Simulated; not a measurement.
# Glassy 69GeO2-31ZnO (mol %) (78 atoms): where an added charge goes, part 3 of 4

Aim: add and remove one electron in glassy 69GeO2-31ZnO (mol %) (78 atoms), with atoms held and relaxed, and read trapping energy and localisation.

Kohn-Sham DFT, PBE, PAW (set soft_1), plane waves.

The cell: 20 Ge, 9 Zn and 49 O. The quench rate of 20 K/ps far exceeds what a furnace or splat quench reaches. The network of bonds at the start is that of the classical potential that made the cell. The Brillouin zone is sampled at Γ only, in a cell whose shortest periodic width is 10 Å.

So far. Step 3 (Relaxation): The relaxation converged after 12 steps, 8.08 eV below its start, with a largest force component of 0.038 eV/Å. Step 5 (An extra electron, atoms held): An extra electron, atoms held: the energy stands 5.67 eV above that of the reference, with a moment of 0.22 μB. An odd electron should give 1 μB; this run ended with the carrier shared between both spins.

### 6. An extra electron, atoms relaxed

The atoms now respond to the charge; the energy gained comes from screening by the atoms, from trapping if the charge localises, and from any strain left in the reference.

Input file input.yaml:

```yaml
crystal:
  lattice:
    - [10.46827, 0.0, 0.0]
    - [0.0, 10.46827, 0.0]
    - [0.0, 0.0, 10.46827]
  atoms:
    [... the 78 atom lines of step 4 ...]
total_charge: -1
kpoints:
  mp_grid: { grid: [1, 1, 1] }
hamiltonian:
  xc: pbe
  pseudopotentials: { kind: paw, paw: { folder: soft_1 } }
scf:
  occupations: { method: fermi_dirac, width: 0.01 }
  lower_state_search: "off"
output:
  forces: true
magnetization:
  spin_polarized: true
  initial_magnetization: 1
relax:
  f_tol: 0.05
  max_steps: 90
```

The run is started by

```console
dft run input.yaml --threads 4 --pin off --max-ram 8192MiB --backend cpu --events-out ev --progress --plain --runs-dir out
```

Numbers of over 12 decimals in the logs are rounded to 6 here.

The program printed:

```text
[...]
Crystal: 78 atoms, lattice volume = 1147.162 Å³
Basis set: ecut = 420 eV, 22335 PW (Γ), exchange–correlation on 144×144×144 points (8 copies of the dense FFT grid, shifted against one another)
Bands: 420, of which v1, the nominal top of the filled ones, is band 342 counted from 1 (341 counted from 0)
Symmetry: 1 space group operations
[...]
k-points: 1
[...]
Starting moments: Σ|m| = 1 μB on 78 of 78 sites
[...]
SCF iter   1: F=—  HF=-143584.144669 eV  |F-HF|=—  |Δ(HF+E_count)|=         —  Δρ=4.84e-2 (↑4.66e-2 ↓4.84e-2)  dr2=7.67e1  dr2_m=1.61e-2  M=1.000 μB ∫|m|=1.037 μB  β_m=1.00  ethr=3.10e-3  ⟨swp⟩=6.0  Hψ=3386  notcnv=0
[...]
SCF iter   2: F=—  HF=-143568.647658 eV  |F-HF|=—  |Δ(HF+E_count)|=         —  Δρ=2.75e-2 (↑2.74e-2 ↓2.75e-2)  dr2=2.53e1  dr2_m=1.29e-3  M=0.737 μB ∫|m|=0.810 μB  β_m=0.30  ethr=3.10e-3  ⟨swp⟩=2.0  Hψ=1348  notcnv=0  defer=144
[...]
SCF iter   8: F=—  HF=-143562.370361 eV  |F-HF|=—  |Δ(HF+E_count)|=   4.05e-3  Δρ=2.85e-4 (↑2.85e-4 ↓2.84e-4)  dr2=2.44e-3  dr2_m=1.62e-4  M=0.551 μB ∫|m|=0.621 μB  β_m=0.30  ethr=1.14e-6  ⟨swp⟩=2.0  Hψ=1368  notcnv=0  defer=140
[...]
SCF iter  10: F=—  HF=-143562.375049 eV  |F-HF|=—  |Δ(HF+E_count)|=   3.04e-3  Δρ=6.45e-5 (↑6.45e-5 ↓5.39e-5)  dr2=1.33e-4  dr2_m=1.38e-5  M=0.488 μB ∫|m|=0.551 μB  β_m=0.74  ethr=2.23e-7  ⟨swp⟩=2.0  Hψ=1102  notcnv=0  defer=140
[...]
SCF iter  16: F=-143562.375227 eV  HF=-143562.375228 eV  |F-HF|=8.87e-7  |Δ(HF+E_count)|=   1.15e-5  Δρ=1.13e-5 (↑1.13e-5 ↓1.11e-5)  dr2=1.27e-6  dr2_m=9.18e-7  M=0.345 μB ∫|m|=0.387 μB  β_m=0.91  ethr=7.67e-11  ⟨swp⟩=1.0  Hψ=2713  notcnv=0
SCF iter  17: F=-143562.375235 eV  HF=-143562.375235 eV  |F-HF|=3.24e-7  |Δ(HF+E_count)|=   7.74e-6  Δρ=7.25e-6 (↑5.06e-6 ↓7.25e-6)  dr2=7.00e-7  dr2_m=1.94e-7  M=0.289 μB ∫|m|=0.324 μB  ethr=7.67e-11  ⟨swp⟩=1.0  Hψ=2808  notcnv=0
SCF 1 converged in 17 iterations: F = -143562.375235 eV  dr2 = 7.00e-7
[...]
relax step   1: F+E_penalty+E_count = -143562.37523513 eV  Δ(F+E_penalty+E_count) = +0.000e0 eV  max|allowed force component| = 1.270e-1 eV/Å  Δτ_max = 0.0000 Å  (17 SCF iters, dr2 threshold 6.25e-5 eV, accepted)
[...]
relax step   2: F+E_penalty+E_count = -143562.38607423 eV  Δ(F+E_penalty+E_count) = -1.084e-2 eV  max|allowed force component| = 8.535e-2 eV/Å  Δτ_max = 0.0126 Å  (15 SCF iters, accepted)
[...]
relax step   3: F+E_penalty+E_count = -143562.39213735 eV  Δ(F+E_penalty+E_count) = -6.063e-3 eV  max|allowed force component| = 4.218e-2 eV/Å  Δτ_max = 0.0127 Å  (15 SCF iters, accepted)
SCF converged after 15 iterations
Magnetization: 0.2923 μB (341.6462 up, 341.3538 down)
Absolute magnetization: 0.3132 μB (∫|ρ↑−ρ↓|, with the PAW one-centre terms)
[...]
Per-site moments (μB) at R_I (Å): [(0.00215602, 0.730892), (0.00142827, 0.738985), (0.00234095, 0.734220), (0.00112057, 0.721754), (0.00176026, 0.733379), [...]
Free energy (F): -143562.392137 eV
[...]
Internal energy: -143562.379142 eV  (E = F + TS)
E sigma→0 (E₀):  -143562.385639 eV
Entropy (-TS):   -0.012996 eV (-0.167 meV/atom)
Fermi energy:    5.654218 eV
[...]
Σ components = -143562.392137   (vs F -143562.392137, Δ=0.00e0)
--- Forces (eV/Å), atoms counted from 1 ---
  atom   1  Ge    -0.03601723    -0.00638473    -0.01328879
  atom   2  Ge    -0.01071710     0.01606005    -0.02069010
  atom   3  Ge     0.00276025    -0.00691892    -0.00130208
  atom   4  Ge    -0.02149668     0.00770068     0.00405260
[...]
atom  78  O     -0.00137767     0.00732658     0.03034592
  max |Σ_I F_I| component: 7.93e-6 eV/Å
--- Relaxed structure (3 steps of the walk, 3 accepted, 0 SCFs on fresh bases) ---
  F+E_penalty+E_count = -143562.39213735 eV   max|allowed force component| = 4.218e-2 eV/Å
  atoms:
    - { symbol: Ge, position: [0.419045, 0.057090, 0.314192] }
    - { symbol: Ge, position: [0.788449, 0.380233, 0.639410] }
    - { symbol: Ge, position: [0.529337, 0.341641, 0.827943] }
    - { symbol: Ge, position: [0.623412, 0.010760, 0.531363] }
[...]
- { symbol: O, position: [0.751389, 0.380440, 0.472337] }
```

Wall time 69 s (4 threads of Intel Xeon Platinum 8559C (Emerald Rapids), shared host); peak memory 2.7 GiB; 4.4 min of CPU time.

The relaxation converged after 3 steps, 0.0169 eV below its start, with a largest force component of 0.042 eV/Å.

An extra electron, atoms relaxed: the energy stands 5.65 eV above that of the reference, with a moment of 0.29 μB. An odd electron should give 1 μB; this run ended with the carrier shared between both spins.

### 7. An extra electron, levels at the relaxed geometry

A single point at the new geometry gives levels and spin density.

input.yaml, the sections that differ from step 6:

```yaml
crystal:
  lattice:
    - [10.46827, 0.0, 0.0]
    - [0.0, 10.46827, 0.0]
    - [0.0, 0.0, 10.46827]
  atoms:
    - { symbol: Ge, position: [0.41904, 0.05709, 0.31419] }
    - { symbol: Ge, position: [0.78845, 0.38023, 0.63941] }
    - { symbol: Ge, position: [0.52934, 0.34164, 0.82794] }
    - { symbol: Ge, position: [0.62341, 0.01076, 0.53136] }
    - { symbol: Ge, position: [0.19045, 0.04144, 0.52649] }
    - { symbol: Ge, position: [0.10846, 0.95315, 0.19604] }
    [... 66 atom lines left out ...]
    - { symbol: O, position: [0.75794, 0.34998, 0.21272] }
    - { symbol: O, position: [0.15941, 0.22138, 0.93738] }
    - { symbol: O, position: [0.51429, 0.97633, 0.1958] }
    - { symbol: O, position: [0.03445, 0.79704, 0.19312] }
    - { symbol: O, position: [0.67639, 0.12766, 0.04745] }
    - { symbol: O, position: [0.75139, 0.38044, 0.47234] }
output:
  forces: true
  stress: true
  populations: true
  dos:
    method: { smearing: { sigma: 0.08 } }
    de: 0.1
    projected: { site_lists: { Ge: [Ge], O: [O], Zn: [Zn] } }
  eigenvalues: true
  write_density: true
  write_potential: true
  volumetric_format: npy
# total_charge, kpoints, hamiltonian, scf, magnetization: as in step 6
# relax: removed
```

The program printed:

```text
[...]
Crystal: 78 atoms, lattice volume = 1147.162 Å³
Basis set: ecut = 420 eV, 22335 PW (Γ), exchange–correlation on 144×144×144 points (8 copies of the dense FFT grid, shifted against one another)
Bands: 420, of which v1, the nominal top of the filled ones, is band 342 counted from 1 (341 counted from 0)
Symmetry: 1 space group operations
[...]
k-points: 1
[...]
Starting moments: Σ|m| = 1 μB on 78 of 78 sites
[...]
SCF iter   1: F=—  HF=-143584.080338 eV  |F-HF|=—  |Δ(HF+E_count)|=         —  Δρ=4.83e-2 (↑4.65e-2 ↓4.83e-2)  dr2=7.64e1  dr2_m=1.61e-2  M=1.000 μB ∫|m|=1.037 μB  β_m=1.00  ethr=3.10e-3  ⟨swp⟩=6.0  Hψ=3378  notcnv=0
[...]
SCF iter   2: F=—  HF=-143568.649335 eV  |F-HF|=—  |Δ(HF+E_count)|=         —  Δρ=2.75e-2 (↑2.74e-2 ↓2.75e-2)  dr2=2.53e1  dr2_m=1.29e-3  M=0.734 μB ∫|m|=0.807 μB  β_m=0.30  ethr=3.10e-3  ⟨swp⟩=2.0  Hψ=1348  notcnv=0  defer=144
[...]
SCF iter   8: F=—  HF=-143562.386052 eV  |F-HF|=—  |Δ(HF+E_count)|=   2.80e-3  Δρ=2.85e-4 (↑2.85e-4 ↓2.82e-4)  dr2=2.44e-3  dr2_m=1.57e-4  M=0.557 μB ∫|m|=0.628 μB  β_m=0.30  ethr=1.14e-6  ⟨swp⟩=2.0  Hψ=1270  notcnv=0  defer=140
[...]
SCF iter  10: F=—  HF=-143562.390709 eV  |F-HF|=—  |Δ(HF+E_count)|=   3.01e-3  Δρ=5.74e-5 (↑5.74e-5 ↓4.98e-5)  dr2=1.17e-4  dr2_m=1.14e-5  M=0.500 μB ∫|m|=0.564 μB  β_m=0.76  ethr=2.23e-7  ⟨swp⟩=2.0  Hψ=1102  notcnv=0  defer=140
[...]
SCF iter  19: F=-143562.392145 eV  HF=-143562.392145 eV  |F-HF|=9.69e-9  |Δ(HF+E_count)|=   4.44e-7  Δρ=8.93e-7 (↑8.93e-7 ↓7.54e-7)  dr2=2.03e-8  dr2_m=2.70e-9  M=0.296 μB ∫|m|=0.332 μB  β_m=0.83  ethr=1.46e-11  ⟨swp⟩=17.5  Hψ=7565  notcnv=0
SCF iter  20: F=-143562.392145 eV  HF=-143562.392145 eV  |F-HF|=6.14e-9  |Δ(HF+E_count)|=   3.26e-8  Δρ=6.64e-7 (↑5.70e-7 ↓6.64e-7)  dr2=1.51e-8  dr2_m=2.37e-10  M=0.292 μB ∫|m|=0.327 μB  ethr=2.97e-12  ⟨swp⟩=6.0  Hψ=4952  notcnv=0
SCF 1 converged in 20 iterations: F = -143562.392145 eV  dr2 = 1.51e-8
[...]
SCF converged after 20 iterations
Magnetization: 0.2921 μB (341.6461 up, 341.3539 down)
Absolute magnetization: 0.3130 μB (∫|ρ↑−ρ↓|, with the PAW one-centre terms)
[...]
Per-site moments (μB) at R_I (Å): [(0.00215404, 0.730886), (0.00142729, 0.738972), (0.00233947, 0.734222), (0.00111941, 0.721742), (0.00175921, 0.733374), [...]
Free energy (F): -143562.392145 eV
[...]
Internal energy: -143562.379148 eV  (E = F + TS)
E sigma→0 (E₀):  -143562.385647 eV
Entropy (-TS):   -0.012997 eV (-0.167 meV/atom)
Fermi energy:    5.654211 eV
[...]
Σ components = -143562.392145   (vs F -143562.392145, Δ=0.00e0)
--- Forces (eV/Å), atoms counted from 1 ---
  atom   1  Ge    -0.03458600    -0.00715700    -0.01298163
  atom   2  Ge    -0.01216998     0.01644118    -0.02055410
  atom   3  Ge     0.00160328    -0.00574679     0.00006892
  atom   4  Ge    -0.02213101     0.00799211     0.00482760
[...]
atom  78  O     -0.00139958     0.00742000     0.03001141
  max |Σ_I F_I| component: 5.98e-6 eV/Å
--- Stress (GPa, compression-positive) ---
       -2.197943       0.798912      -0.191502
        0.798912      -0.600464      -0.277202
       -0.191502      -0.277202      -0.124947
  P = ⅓ Tr σ = -0.9745 GPa (-9.745 kbar)
--- Band table (eV) ---
[...]
--- Löwdin populations: 78 sites ---
  site symbol       q [e]    m [muB]
     0     Ge     12.5587     0.0081
     1     Ge     12.5639     0.0054
     2     Ge     12.5392     0.0092
[...]
77      O      6.9800     0.0021
  spilling = 0.006629 (of n_electrons = 683.000000)
```

The job ended after 30 s (4 threads; peak memory 2.7 GiB; 1.9 min of CPU time).

An extra electron, levels at the relaxed geometry: the energy stands 5.65 eV above that of the reference, with a moment of 0.29 μB. An odd electron should give 1 μB; this run ended with the carrier shared between both spins.

The levels nearest the highest filled one (over half full), pooled over k-points and spins:

```csv
level less the highest filled one (eV),occupation
-1.85,1
-1.67,1
-1.67,1
0,0.646
0.012,0.354
1.66,0
1.67,0
1.94,0
```

Spin density in the bc plane at fractional x = 0.637, with atoms of Ge and Zn and O within 0.2 Å of it.

Ten even steps from '0' (-1.42 × 1e-3 e/Å³) to '9' (9.29 × 1e-3 e/Å³), each cell a mean:
```
11111111148211111111101211111
11111111135211111111111111111
11111111111111111111221111111
11111111111111111114961111111
11111111111111111112431111111
11111111122111111111111111111
11111111178211111111111111111
11111111134211111111111111111
11111111111111111111111111111
22211111111111111124211111112
01221111111111111113111111121
01221111111111111111111111111
22111111111111111111111111111
11111111111111111111111111111
11111111111111111111111111111
11111111111111111123111111111
11111121111111111145211111111
11111111111111111111111111111
11111111111111111111111111121
22111111111111111111111112232
22111111111111111111111111232
21111111111111111111121111223
21111111111111111111222111112
11111111111111111111101111111
```
Columns run along b (10.5 Å), rows up along c (10.5 Å). Atoms in or near the plane, at fractional coordinates: Ge at (0.01, 0.53), Ge at (0.73, 0.99), Zn at (0.52, 0.20), Zn at (0.29, 0.37), O at (0.37, 0.96), O at (0.67, 0.30), O at (0.64, 0.57), O at (0.32, 0.70).

### 8. Neutral at the geometry of the electron

The neutral cell at the new geometry gives the energy of that geometry without the charge.

input.yaml, the sections that differ from step 7:

```yaml
crystal:
  lattice:
    - [10.46827, 0.0, 0.0]
    - [0.0, 10.46827, 0.0]
    - [0.0, 0.0, 10.46827]
  atoms:
    [... the 78 atom lines of step 7 ...]
scf:
  occupations: { method: gaussian, width: 0.05 }
output:
  forces: true
  stress: true
  populations: true
  dos:
    method: { smearing: { sigma: 0.08 } }
    de: 0.1
    projected: { site_lists: { Ge: [Ge], O: [O], Zn: [Zn] } }
  eigenvalues: true
# kpoints, hamiltonian: as in step 7
# total_charge: removed
# magnetization: removed
```

The program printed:

```text
[...]
Crystal: 78 atoms, lattice volume = 1147.162 Å³
Basis set: ecut = 420 eV, 22335 PW (Γ), exchange–correlation on 144×144×144 points (8 copies of the dense FFT grid, shifted against one another)
Bands: 419, of which v1, the nominal top of the filled ones, is band 341 counted from 1 (340 counted from 0)
Symmetry: 1 space group operations
[...]
k-points: 1
[...]
SCF iter   1: F=—  HF=-143592.287847 eV  |F-HF|=—  |Δ(HF+E_count)|=         —  Δρ=9.94e-2  dr2=8.11e1  ethr=3.10e-3  ⟨swp⟩=6.0  Hψ=1690  notcnv=0
[...]
SCF iter  13: F=—  HF=-143568.028416 eV  |F-HF|=—  |Δ(HF+E_count)|=   3.58e-7  Δρ=4.16e-6  dr2=1.51e-7  ethr=1.47e-11  ⟨swp⟩=13.0  Hψ=2299  notcnv=0
SCF iter  14: F=-143568.028416 eV  HF=-143568.028416 eV  |F-HF|=1.37e-8  |Δ(HF+E_count)|=   2.40e-8  Δρ=1.01e-6  dr2=1.25e-8  ethr=1.47e-11  ⟨swp⟩=4.0  Hψ=1257  notcnv=0
SCF 1 converged in 14 iterations: F = -143568.028416 eV  dr2 = 1.25e-8
[...]
SCF converged after 14 iterations
Free energy (F): -143568.028416 eV
[...]
Internal energy: -143568.028416 eV  (E = F + TS)
E sigma→0 (E₀):  -143568.028416 eV
Fermi energy:    4.816618 eV
[...]
Σ components = -143568.028416   (vs F -143568.028416, Δ=0.00e0)
--- Forces (eV/Å), atoms counted from 1 ---
  atom   1  Ge    -0.00352948     0.05119794    -0.00392017
  atom   2  Ge     0.03094499     0.06867859    -0.04450131
  atom   3  Ge     0.00132662    -0.12021212    -0.02091285
  atom   4  Ge    -0.03971359    -0.07533533     0.01164233
[...]
atom  78  O     -0.00563028    -0.02616320     0.06613480
  max |Σ_I F_I| component: 1.31e-5 eV/Å
--- Stress (GPa, compression-positive) ---
       -3.039925       0.818487      -0.218208
        0.818487      -1.220718      -0.322878
       -0.218208      -0.322878      -0.923244
  P = ⅓ Tr σ = -1.7280 GPa (-17.280 kbar)
--- Band table (eV) ---
[...]
--- Löwdin populations: 78 sites ---
  site symbol       q [e]
     0     Ge     12.5320
     1     Ge     12.5433
     2     Ge     12.5090
[...]
77      O      6.9737
  spilling = 0.006596 (of n_electrons = 682.000000)
```

The job ended after 11 s (4 threads; peak memory 1.7 GiB).

Neutral at the geometry of the electron: the energy stands 0.0152 eV above that of the reference.

[end of part 3 of 4]

[Logs are printed without paths, hosts, clocks, repeated set-up lines and the standing remarks that a program may print on its own settings, such as how far it seeks lower states.]

[Hosts, paths, dates, database ids (printed as entryN), source tags and the programs' standing remarks are cut or masked in the printed files.]
